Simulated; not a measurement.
# What K2AlGaO4 (built on the sites of a database entry of KAlO2) distorts into, part 2 of 2

Wanted: the energy along a soft mode of K2AlGaO4 (built on the sites of a database entry of KAlO2) and the structure at the end.

DFT LDA, scalar-relativistic, plane waves, PAW.

So far. Step 5 (Energy along the mode, all amplitudes (two of the runs …): The lowest of the steps tried is the last one, at 0.6 Å, 83.6 meV/atom below the parent; the bottom of the well need not coincide with a step. Step 7 (The new phase in its own primitive cell): The largest force component left is 0.21 meV/Å and the pressure is -0.005 GPa, within the tolerances set. The cell now holds 13.97 Å³/atom. The relaxed cell has a = 5.477, c = 7.450 Å (conventional setting).

The structure was built from a prototype and need not be the compound's stable phase.

### Step 8. Modes of the new phase, k-mesh 6×6×6

A relaxed structure may still be a saddle point, so its zone-centre modes are computed. The response to a homogeneous field gives the Born charges and the dielectric tensor.

Contents of input.yaml:

```yaml
crystal:
  lattice:
    - [-2.738508568, 2.738508568, 3.7249822978]
    - [2.738508568, -2.738508568, 3.7249822978]
    - [2.738508568, 2.738508568, -3.7249822978]
  atoms:
    - { symbol: K, position: [0.0, 0.0, 0.0] }
    - { symbol: K, position: [0.25, 0.75, 0.5] }
    - { symbol: Ga, position: [0.75, 0.25, 0.5] }
    - { symbol: Al, position: [0.5, 0.5, 0.0] }
    - { symbol: O, position: [0.4979518447, 0.3791258699, 0.6320142076] }
    - { symbol: O, position: [0.7471116623, 0.8659376371, 0.3679857924] }
    - { symbol: O, position: [0.1340623629, 0.5020481553, 0.8811740252] }
    - { symbol: O, position: [0.6208741301, 0.2528883377, 0.1188259748] }
kpoints:
  mp_grid: { grid: [6, 6, 6] }
hamiltonian:
  xc: lda
scf:
  occupations: { method: fixed }
output:
  eigenvalues: true
phonons:
  method: dfpt
  dielectric: true
  rigid_motions: translations
```

Command:

```sh
$ dft run input.yaml --threads 8 --pin off --max-ram 14336MiB --backend cpu --events-out ev --progress --plain --runs-dir out
```

Wall time 88 s (8 threads of Intel Xeon Platinum 8488C (Sapphire Rapids), shared host); peak memory 2.2 GiB.

This step gave:

- sum-rule residual before enforcement: 7.15e-5 eV/Å²
- miss of the charge sum rule: 1.77e-5 e
- point group: -4
- highest optical mode at the zone centre (no LO-TO term): 811.9 cm⁻¹
- lowest optical zone-centre mode: 108.3 cm⁻¹
- mean high-frequency dielectric constant: 2.962
- largest Born charge (third of the trace): 2.576 e
- mean static dielectric constant: 8.124
- top of the zone-centre spectrum with the field: 868.5 cm⁻¹

Without the LO-TO term. Patterns of degenerate modes are one choice out of their space. Modes at Γ, with each element's share of the kinetic energy:

| mode | frequency (cm⁻¹) | symmetry | K % | Ga % | Al % | O % |
| --- | --- | --- | --- | --- | --- | --- |
| 1 | 0.0 | acoustic | 33 | 29 | 11 | 27 |
| 2 | 0.0 | acoustic | 33 | 29 | 11 | 27 |
| 3 | 0.0 | acoustic | 33 | 29 | 11 | 27 |
| 4 | 108.3 | B | 67 | 11 | 4 | 18 |
| 5 | 124.6 | B | 99 | 0 | 0 | 1 |
| 6 | 126.7 | E | 31 | 1 | 0 | 67 |
| 7 | 126.7 | E | 31 | 1 | 0 | 67 |
| 8 | 173.5 | E | 71 | 13 | 4 | 12 |
| 9 | 173.5 | E | 71 | 13 | 4 | 12 |
| 10 | 190.2 | E | 64 | 7 | 0 | 28 |
| 11 | 190.2 | E | 64 | 7 | 0 | 28 |
| 12 | 262.6 | A | 0 | 0 | 0 | 100 |
| 13 | 278.1 | B | 0 | 45 | 1 | 53 |
| 14 | 323.9 | E | 1 | 32 | 21 | 46 |
| 15 | 323.9 | E | 1 | 32 | 21 | 46 |
| 16 | 364.6 | A | 0 | 0 | 0 | 100 |
| 17 | 378.4 | B | 0 | 1 | 31 | 68 |
| 18 | 499.2 | B | 0 | 12 | 31 | 57 |
| 19 | 534.8 | E | 0 | 14 | 40 | 45 |
| 20 | 534.8 | E | 0 | 14 | 40 | 45 |
| 21 | 747.0 | B | 0 | 2 | 21 | 77 |
| 22 | 789.3 | E | 0 | 2 | 23 | 74 |
| 23 | 789.3 | E | 0 | 2 | 23 | 74 |
| 24 | 811.9 | A | 0 | 0 | 0 | 100 |

Displacements in mode 4 (108.3 cm⁻¹), the largest set to 1:
```
K1   0.00  0.00  1.00
K2   0.00  0.00  0.68
Ga3  0.00  0.00 -0.37
Al4  0.00  0.00 -0.34
O5  -0.06 -0.01 -0.49
O6   0.06  0.01 -0.49
O7  -0.01  0.06 -0.49
O8   0.01 -0.06 -0.49
```

Displacements in mode 18 (499.2 cm⁻¹), the largest set to 1:
```
K1   0.00  0.00 -0.04
K2   0.00  0.00  0.01
Ga3  0.00  0.00 -0.38
Al4  0.00  0.00  1.00
O5  -0.38  0.78  0.01
O6   0.38 -0.78  0.01
O7   0.78  0.38  0.01
O8  -0.78 -0.38  0.01
```

Optical modes at the zone centre, without and with the macroscopic field of the longitudinal modes; each column is sorted by frequency, so a row need not hold one and the same mode. Modes with and without the field, by row:

| rank among optical modes | no field (cm⁻¹) | q along (1, 0, 0) (cm⁻¹) | q along (0, 0, 1) (cm⁻¹) |
| --- | --- | --- | --- |
| 1 | 108.3 | 108.3 | 124.2 |
| 2 | 124.6 | 124.6 | 126.7 |
| 3 | 126.7 | 126.7 | 126.7 |
| 4 | 126.7 | 131.2 | 150.3 |
| 5 | 173.5 | 173.5 | 173.5 |
| 6 | 173.5 | 189.5 | 173.5 |
| 7 | 190.2 | 190.2 | 190.2 |
| 8 | 190.2 | 193.1 | 190.2 |
| 9 | 262.6 | 262.6 | 262.6 |
| 10 | 278.1 | 278.1 | 323.9 |
| 11 | 323.9 | 323.9 | 323.9 |
| 12 | 323.9 | 361.7 | 327.2 |
| 13 | 364.6 | 364.6 | 364.6 |
| 14 | 378.4 | 378.4 | 404.8 |
| 15 | 499.2 | 499.2 | 500.1 |
| 16 | 534.8 | 534.8 | 534.8 |
| 17 | 534.8 | 570.7 | 534.8 |
| 18 | 747 | 747 | 789.3 |
| 19 | 789.3 | 789.3 | 789.3 |
| 20 | 789.3 | 811.9 | 811.9 |
| 21 | 811.9 | 868.5 | 825.9 |

Born charge (rows field, columns displacement) (e), principal values of the symmetric part by kind of site:

| atom | atoms with these values | low | middle | high | mean |
| --- | --- | --- | --- | --- | --- |
| K1 | 2 | 1.14 | 1.20 | 1.20 | 1.18 |
| Ga3 | 1 | 2.44 | 2.64 | 2.64 | 2.58 |
| Al4 | 1 | 2.40 | 2.59 | 2.59 | 2.53 |
| O5 | 4 | -2.56 | -1.60 | -1.42 | -1.86 |

In full for O5:

```
-2.21 -0.05  0.49
 0.05 -1.60  0.01
 0.56  0.03 -1.78
```

High-frequency dielectric tensor:

```
2.98 0.00 0.00
0.00 2.98 0.00
0.00 0.00 2.92
```

Static dielectric tensor (ions relaxed, fixed cell):

```
 6.76  0.00  0.00
 0.00  6.76  0.00
 0.00  0.00 10.86
```

Transverse modes. Lines of the infrared spectrum (strongest = 100):

| position (cm⁻¹) | label | relative intensity |
| --- | --- | --- |
| 108 | B | 10 |
| 125 | B | 0.2 |
| 127 | E | 2.8 |
| 174 | E | 11 |
| 190 | E | 0.1 |
| 263 | A | 0.0 |
| 278 | B | 19 |
| 324 | E | 33 |
| 365 | A | 0.0 |
| 378 | B | 6.1 |
| 499 | B | 0.3 |
| 535 | E | 42 |
| 747 | B | 49 |
| 789 | E | 100 |
| 812 | A | 0.0 |

Before it was imposed, the acoustic sum rule was missed by 7.1e-5 eV/Å² and the charge sum rule by 1.8e-5 e. Small misses are needed for a sound result but don't prove that mesh and cutoff are converged. The lowest optical mode is real, 108 cm⁻¹.

### Step 9. Summary of results

| Item | Value |
| --- | --- |
| unstable mode of the parent | q = (0, 0, 0), 210i cm⁻¹ |
| depth at the lowest point sampled | 83.6 meV/atom |
| largest atomic shift at that point | 0.6 Å |
| space group reached (within 0.01 Å) | I-4 |
| energy gained over the parent (first relaxation, on the mesh of the frozen mode) | 162 meV/atom |
| volume per atom, phase reached | 14.0 Å³ |
| gap on the k-mesh, phase reached | 3.94 eV |
| lowest optical zone-centre mode, phase reached | 108 cm⁻¹ |
| highest optical mode at the zone centre (no LO-TO term), phase reached | 812 cm⁻¹ |

In words: Along this mode the structure falls into I-4, 162 meV/atom below the parent. At the parent's cell the well is 83.56 meV/atom deep on the steps tried, with its lowest point at a shift of 0.6 Å. That is the last step tried, so the steps alone don't bracket the bottom of the well. Relaxing atoms and cell changes the gain by +78.87 meV/atom against the lowest step (energies at zero smearing). The new phase has no imaginary mode at the zone centre of its cell; other wavevectors were not checked. Of the 4 patterns followed to their end from this parent, this one reaches the lowest energy. Each path keeps the symmetry of its pattern, so a lower phase may lie along a pattern not tried. The program warns that the interpolation holds no quadrupole term, so branches close to Γ can be off in this crystal. The starting cell was built on a prototype and not taken from a measurement, so the phase need not exist.

[Logs are printed without paths, hosts, clocks, repeated set-up lines and the standing remarks that a program may print on its own settings, such as how far it seeks lower states.]

[Hosts, paths, dates, database ids (printed as entryN), source tags and the programs' standing remarks are cut or masked in the printed files.]
